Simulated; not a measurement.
## From PBE to G0W0: P (aligned bilayer)

How far does one-shot GW move the PBE gap of P (aligned bilayer)?

Program: an electronic-structure code. Level of theory: PBE, then G0W0 on it, plane waves, PAW. Results are calculated unless marked as measured.

### Step 1. Set-up

The cell holds 4 atoms: 4 P. Cell: a = 3.270 Å, b = 3.270 Å, c = 38.800 Å, α = 90.0°, β = 90.0°, γ = 120.0°. Regions: layer 1 (P-hc), 2 atoms (2 P); layer 2 (P-hc), 2 atoms (2 P). Vacuum lies along c.

The start is a generated structure, not a measured one. At the settings of the band run the largest force is still 0.11 eV/Å. The Coulomb interaction is cut off across the vacuum.

### Step 2. Relaxation

The structure is relaxed first.

This step: DFT, PBE-D3(BJ), plane waves, PAW; PAW set soft_1.

input.yaml

```yaml
crystal:
  lattice:
    - [3.27, 0.0, 0.0]
    - [-1.635, 2.8319030704, 0.0]
    - [0.0, 0.0, 38.8]
  atoms:
    - { symbol: P, position: [0.3333333333, 0.6666666667, 0.4574742268] }
    - { symbol: P, position: [0.6666666667, 0.3333333333, 0.4255154639] }
    - { symbol: P, position: [0.6666666667, 0.3333333333, 0.5744845361] }
    - { symbol: P, position: [0.0, 0.0, 0.5425257732] }
  periodic: [true, true, false]
kpoints:
  mp_grid: { grid: [9, 9, 1] }
hamiltonian:
  xc: pbe
  dispersion: d3bj
  pseudopotentials: { kind: paw, paw: { folder: soft_1 } }
scf:
  occupations: { method: fermi_dirac, width: 0.02 }
relax:
  f_tol: 0.01
  max_steps: 100
```

Launch:

```console
$ dft run input.yaml --threads 32 --pin off --max-ram 82944MiB --backend cuda --events-out ev --progress --plain --runs-dir out --devices 1 --max-vram 78GiB
```

Numbers of over 12 decimals in the logs are rounded to 6 here.

What it wrote:

```text
The last accepted step is kept in <dir> (removed where the run ends without a failure and the disk answers)
GPUs: using 1 of 1 available (devices: 1).
Engine: dft, aarch64-unknown-linux-gnu
Pseudopotentials: kind: paw
Pseudopotential: P, paw, valence charge 5, recommended cutoff 420 eV (normal), soft_1/P.paw
Functional definition: PBE
  parameter kappa = 0.804
  parameter beta = 0.066725
  exchange = pbe_x(kappa = kappa, mu = beta*pi^2/3)
  correlation = pbe_c(beta = beta)
device memory: the entry about to start is reckoned to put 1.4 GiB on a device that reports 122.5 GiB free (of which the cap on the GPU budget leaves the run 78.0 GiB)
GPU FFT provider: cuFFT
GPU libraries: cuBLAS 13.8.1, cuFFT 12.4.0, cuSOLVER 12.3.2
GPU matrix products: emulated (plane waves: as basis.precision tells), large ones in fixed point in workspaces of 1.00 GiB
Crystal: 4 atoms, lattice volume = 359.301 Å³
Basis set: ecut = 420 eV, 7161 PW (Γ), exchange–correlation on 48×48×540 points (8 copies of the dense FFT grid, shifted against one another)
Bands: 14, of which v1, the nominal top of the filled ones, is band 10 counted from 1 (9 counted from 0)
Symmetry: 12 space group operations
Space group: P-3m1 (ITA 164), of the structure as read, at distance tolerance 7.1e-5 Å
k-points: 12 of 81
Non-local potential: P, projectors of the file, l = 0: 2, l = 1: 2, l = 2: 1
PAW form: soft (Blöchl's): semilocal exchange-correlation on the pseudo side does not see the compensation charge
PAW one-centre angular grid: P, 110 points (default); XC on 64 Gauss nodes
Initial density: superposition of atomic densities (neutral atoms: chi_scale 0, normalization atom)
Initial wavefunctions: pseudopotential atomic-orbital guess
GPU buffer pool allocated for 155520 grid points (all kernels)
GPU transforms: local potential and band sums: pruned to the plane-wave sphere, on 24×24×270
Functional: x = pbe(κ = 0.804, μ = 0.219515), c = pbe(β = 0.066725)
SCF iter   1: F=—  HF=-3023.831692 eV  |F-HF|=—  |Δ(HF+E_count)|=         —  Δρ=1.78e-2  dr2=8.47e-1  ethr=3.10e-3  ⟨swp⟩=15.8  Hψ=2011  notcnv=0
preconditioner: auto → Resta (q_TF=auto, 1.686 Å⁻¹)  ε∞=2.0  [insulator: Δε(μ)=1.186 eV  Ē_g=8.891 eV  σ=0.020 eV  W_gap=1.00  n_scr=20 (ndim 8)  ℏωp=8.8 eV  f_vac=0.729  D(μ)=0.00/eV (n_scr^D=0)  ε∞_Penn≈2.0  vacuum switching on, ρ_ref=5.7e-3 e/Å³]
SCF iter   2: F=—  HF=-3023.669511 eV  |F-HF|=—  |Δ(HF+E_count)|=   1.62e-1  Δρ=9.18e-3  dr2=2.19e-1  ethr=3.10e-3  ⟨swp⟩=1.2  Hψ=281  notcnv=0
SCF iter   3: F=—  HF=-3023.642276 eV  |F-HF|=—  |Δ(HF+E_count)|=   2.72e-2  Δρ=1.51e-3  dr2=4.27e-2  ethr=1.10e-3  ⟨swp⟩=3.6  Hψ=382  notcnv=0
SCF iter   4: F=—  HF=-3023.635451 eV  |F-HF|=—  |Δ(HF+E_count)|=   6.83e-3  Δρ=8.59e-4  dr2=3.12e-3  ethr=2.14e-4  ⟨swp⟩=3.2  Hψ=384  notcnv=0
SCF iter   5: F=—  HF=-3023.637626 eV  |F-HF|=—  |Δ(HF+E_count)|=   2.18e-3  Δρ=1.06e-3  dr2=6.63e-3  ethr=1.56e-5  ⟨swp⟩=4.1  Hψ=511  notcnv=0  defer=1
SCF iter   6: F=—  HF=-3023.635044 eV  |F-HF|=—  |Δ(HF+E_count)|=   2.58e-3  Δρ=1.12e-4  dr2=1.20e-4  ethr=1.56e-5  ⟨swp⟩=3.3  Hψ=509  notcnv=0
SCF iter   7: F=—  HF=-3023.635035 eV  |F-HF|=—  |Δ(HF+E_count)|=   8.78e-6  Δρ=2.46e-5  dr2=6.46e-6  ethr=5.99e-7  ⟨swp⟩=3.7  Hψ=409  notcnv=0
SCF iter   8: F=-3023.635034 eV  HF=-3023.635034 eV  |F-HF|=1.04e-8  |Δ(HF+E_count)|=   1.01e-6  Δρ=3.24e-6  dr2=5.78e-8  ethr=1.25e-8  ⟨swp⟩=7.1  Hψ=853  notcnv=0
SCF 1 converged in 8 iterations: F = -3023.635034 eV  dr2 = 5.78e-8
  greatest PAW one-centre occupation: 0.817 electrons in one spin orbital (limit 2), on the P atom at site 3 (counted from 0), in its partial waves of l = 0
relax step   1: F+E_penalty+E_count = -3023.63503385 eV  Δ(F+E_penalty+E_count) = +0.000e0 eV  max|allowed force component| = 3.238e-3 eV/Å  Δτ_max = 0.0000 Å  (8 SCF iters, dr2 threshold 2.50e-6 eV, accepted)
device memory: the entry about to start is reckoned to put 1.3 GiB on a device that reports 122.4 GiB free (of which the cap on the GPU budget leaves the run 78.0 GiB)
GPU FFT provider: cuFFT
GPU libraries: cuBLAS 13.8.1, cuFFT 12.4.0, cuSOLVER 12.3.2
GPU matrix products: emulated (plane waves: as basis.precision tells), large ones in fixed point in workspaces of 1.00 GiB
Initial density: handed on by an earlier stage of this run
Initial wavefunctions: those handed on with the density
GPU buffer pool allocated for 155520 grid points (all kernels)
GPU transforms: local potential and band sums: pruned to the plane-wave sphere, on 24×24×270
iter 1 solved again at ethr=3.07e-10 eV; its pass at ethr=3.10e-3 eV (dr2=6.14e-8 eV) is discarded
SCF iter   1: F=—  HF=-3023.635007 eV  |F-HF|=—  |Δ(HF+E_count)|=         —  Δρ=3.28e-6  dr2=6.16e-8  ethr=3.07e-10  ⟨swp⟩=1.4  Hψ=639  notcnv=0
preconditioner: auto → Resta (q_TF=auto, 1.686 Å⁻¹)  ε∞=2.0  [insulator: Δε(μ)=1.134 eV  Ē_g=8.798 eV  σ=0.020 eV  W_gap=1.00  n_scr=20 (ndim 8)  ℏωp=8.8 eV  f_vac=0.733  D(μ)=0.00/eV (n_scr^D=0)  ε∞_Penn≈2.0  vacuum switching on, ρ_ref=5.6e-3 e/Å³]
SCF iter   2: F=-3023.635034 eV  HF=-3023.635034 eV  |F-HF|=4.14e-8  |Δ(HF+E_count)|=   2.71e-5  Δρ=1.93e-6  dr2=6.06e-8  ethr=3.07e-10  ⟨swp⟩=6.6  Hψ=812  notcnv=0
SCF 2 converged in 2 iterations: F = -3023.635034 eV  dr2 = 6.06e-8
relax step   2: F+E_penalty+E_count = -3023.63503384 eV  Δ(F+E_penalty+E_count) = +9.268e-9 eV  max|allowed force component| = 3.197e-3 eV/Å  Δτ_max = 0.0000 Å  (2 SCF iters, accepted)
SCF converged after 2 iterations
Free energy (F): -3023.635034 eV
Harris-Foulkes:  -3023.635034 eV  (|F-HF|=4.14e-8)
Internal energy: -3023.635034 eV  (E = F + TS)
E sigma→0 (E₀):  -3023.635034 eV
Fermi energy:    -5.008452 eV
--- Per-component energies (eV) ---
  E_band       = -228.322370
  E_kinetic    = 271.458957
  E_local      = -27342.075753  (includes V_loc(G=0)·N_el)
  E_nonlocal   = 130.784871
  E_hartree    = 13491.835587
  E_xc         = -289.542770
  E_vxc        = -241.279251  (∫ρ·V_xc dr)
  E_paw        = -2232.676781  (= ΣΔE_a)
  E_vpaw       = -30.865280  (= ΣTr[D̂ρ^β])
  E_aug_tail   = -0.000001  (compensation charges beyond the density's cutoff)
  E_ewald      = 12947.638802
  E_disp       = -1.057946  (pairwise vdW)
  E_smearing   = -0.000000  (= −TS)
  E_closure    = 0.000000  (closes the sum)
  Σ components = -3023.635034   (vs F -3023.635034, Δ=0.00e0)
--- Forces (eV/Å), atoms counted from 1 ---
  atom   1  P      0.00000000     0.00000000    -0.00319706
  atom   2  P     -0.00000000    -0.00000000     0.00236038
  atom   3  P     -0.00000000     0.00000000    -0.00236038
  atom   4  P      0.00000000    -0.00000000     0.00319706
  max |Σ_I F_I| component: 7.40e-17 eV/Å
--- Relaxed structure (2 steps of the walk, 2 accepted, 0 SCFs on fresh bases) ---
  F+E_penalty+E_count = -3023.63503384 eV   max|allowed force component| = 3.197e-3 eV/Å
  cell:  # Å, volume = 359.3005 Å³
    - [3.270000, 0.0, 0.0]
    - [-1.635000, 2.831903, 0.0]
    - [0.0, 0.0, 38.8]
  atoms:
    - { symbol: P, position: [0.333333, 0.666667, 0.4574742268] }
    - { symbol: P, position: [0.666667, 0.333333, 0.425515] }
    - { symbol: P, position: [0.666667, 0.333333, 0.574485] }
    - { symbol: P, position: [2.3129646340972122e-18, 1.387778780943004e-17, 0.5425257732] }
```

The job ended after 1.3 s (1 × NVIDIA GB200 (shared by 2 runs) with 32 threads of Arm Neoverse V2, shared host; peak memory 1.1 GiB; 2.8 s of CPU time).

No atom moved by 0.005 Å in the relaxation.

### Step 3. Bands along the symmetry lines

Levels along a band path and on the mesh show where this functional puts the band edges.

This step: DFT, PBE, plane waves, PAW; PAW set soft_1.

The cell differs from the one that the last finished run ended in (c 38.800 → 34.800 Å).

input.yaml

```yaml
crystal:
  lattice:
    - [3.27, 0.0, 0.0]
    - [-1.635, 2.8319030704, 0.0]
    - [0.0, 0.0, 34.8]
  atoms:
    - { symbol: P, position: [0.3333333333, 0.6666666667, 0.4525862069] }
    - { symbol: P, position: [0.6666666667, 0.3333333333, 0.416954023] }
    - { symbol: P, position: [0.6666666667, 0.3333333333, 0.583045977] }
    - { symbol: P, position: [0.0, 0.0, 0.5474137931] }
  periodic: [true, true, false]
kpoints:
  mp_grid: { grid: [6, 6, 1] }
  band_path:
    path:
      - [0, 0, 0]
      - [0.5, 0, 0]
      - [0.3333333333333, 0.3333333333333, 0]
      - [0, 0, 0]
    npoints: 10
hamiltonian:
  xc: pbe
  pseudopotentials: { kind: paw, paw: { folder: soft_1 } }
scf:
  occupations: { method: fermi_dirac, width: 0.02 }
  n_extra_bands: 5
output:
  eigenvalues: true
  forces: true
  stress: true
```

What it wrote:

```text
[...]
GPUs: using 1 of 1 available (devices: 1).
[...]
GPU FFT provider: cuFFT
GPU libraries: cuBLAS 13.8.1, cuFFT 12.4.0, cuSOLVER 12.3.2
[...]
Crystal: 4 atoms, lattice volume = 322.259 Å³
Basis set: ecut = 420 eV, 6417 PW (Γ), exchange–correlation on 48×48×480 points (8 copies of the dense FFT grid, shifted against one another)
Bands: 15, of which v1, the nominal top of the filled ones, is band 10 counted from 1 (9 counted from 0)
Symmetry: 12 space group operations
[...]
k-points: 7 of 36
[...]
GPU buffer pool allocated for 138240 grid points (all kernels)
[...]
SCF iter   1: F=—  HF=-3022.731655 eV  |F-HF|=—  |Δ(HF+E_count)|=         —  Δρ=1.90e-2  dr2=8.67e-1  ethr=3.10e-3  ⟨swp⟩=15.7  Hψ=1298  notcnv=0
[...]
SCF iter   9: F=-3022.530887 eV  HF=-3022.530887 eV  |F-HF|=2.57e-9  |Δ(HF+E_count)|=   9.79e-9  Δρ=7.62e-7  dr2=4.07e-9  ethr=5.00e-10  ⟨swp⟩=17.1  Hψ=783  notcnv=0
SCF 1 converged in 9 iterations: F = -3022.530887 eV  dr2 = 4.07e-9
[...]
NSCF: frozen V_eff on 31 k-points, pencils in batches of 32, up to order 68
SCF converged after 9 iterations
Free energy (F): -3022.530887 eV
[...]
Internal energy: -3022.530887 eV  (E = F + TS)
E sigma→0 (E₀):  -3022.530887 eV
Fermi energy:    -5.013329 eV
[...]
--- Forces (eV/Å), atoms counted from 1 ---
  atom   1  P     -0.00000000    -0.00000000    -0.10848139
  atom   2  P      0.00000000     0.00000000    -0.03741654
  atom   3  P      0.00000000    -0.00000000     0.03741654
  atom   4  P     -0.00000000     0.00000000     0.10848139
  max |Σ_I F_I| component: 3.70e-17 eV/Å
--- 2D stress c σ (N/m, compression-positive) ---
        1.577779      -0.000000       0.000000
       -0.000000       1.577779       0.000000
        0.000000       0.000000       0.000000
  P = ½ c Tr σ = 1.5778 N/m
--- Band table (eV; the first three rows and the last of 7) ---
  k-point 0: bands = [... 6 lower, -6.2976, -6.2934, -6.2934, -5.7065, -2.3731, -2.3150, -2.3150, -2.2821, ... 1 higher]
  k-point 1: bands = [... 6 lower, -7.1073, -7.0689, -6.9781, -5.5906, -3.2638, -3.2081, -1.3756 (-1.3756°), -1.2255, ... 1 higher]
  k-point 2: bands = [... 6 lower, -8.1147, -8.0670, -6.7974, -6.1811, -4.4361, -3.9763, -2.4350, -1.6049, ... 1 higher]
  k-point 6: bands = [... 6 lower, -8.0294, -7.9991, -7.9991, -7.8236, -4.0248, -4.0248, -1.3675, -0.6585, ... 1 higher]
  ° read free of the cell's end (the report's vacuum.weakly_bound_levels)
```

Run time: 2.1 s. Hardware: 1 × NVIDIA GB200 (shared by 2 runs) with 32 threads; peak memory 1 GiB; 5.4 s of CPU time.

This step gave:

```
filled bands                    : 10
gap                             : 1.107 eV
valence top at                  : k = (0.100, 0.100, 0.000)
conduction bottom at            : k = (0.350, 0.000, 0.000)
least direct gap                : 1.664 eV
cell height                     : 34.8 Å
thickness between outer atoms   : 5.780 Å
ionisation potential (top face) : 5.577 eV
electron affinity (top face)    : 4.470 eV
```

Over mesh and path the gap is 1.107 eV, from k = (0.100, 0.100, 0.000) to k = (0.350, 0.000, 0.000). The least direct gap found is 1.664 eV, at k = (0.300, 0.000, 0.000). On the 6×6×1 mesh alone the same run gives 1.154 eV, so that mesh misses an edge of PBE: 1.154 − 1.107 = +0.047 eV.

The electronic bands at the labelled points (eV, zero at the top of the highest nominally filled band):

```tsv
point	band 7	band 8	band 9	band 10	band 11	band 12	band 13	band 14
Γ	-0.72	-0.72	-0.72	-0.13	3.20	3.26	3.26	3.29
halfway	-2.09	-2.05	-1.16	-0.13	1.63	1.78	4.17	4.60
M	-2.91	-2.87	-2.32	-1.64	1.29	1.50	2.31	3.52
halfway	-3.20	-3.17	-2.17	-1.65	1.94	2.77	3.50	3.66
K	-2.45	-2.42	-2.42	-2.25	1.55	1.55	4.21	4.92
halfway	-3.38	-3.34	-1.05	-0.16	2.70	3.22	3.60	3.71
Γ	-0.72	-0.72	-0.72	-0.13	3.20	3.26	3.26	3.29
```

[end of part 1 of 2]

[Paths, hosts, dates, memory and timing lines, banners, echoed tables and standing remarks are left out of the program output.]

[Logs are printed without paths, hosts, clocks, repeated set-up lines and the standing remarks that a program may print on its own settings, such as how far it seeks lower states.]

[Runs of the session that timed out or met a known fault of the program may be left out.]

[Cells called generated may have been cut or substituted from an entry of the Crystallography Open Database or the Materials Project.]

[Hosts, paths, dates, database ids (printed as entryN), source tags and the programs' standing remarks are cut or masked in the printed files.]
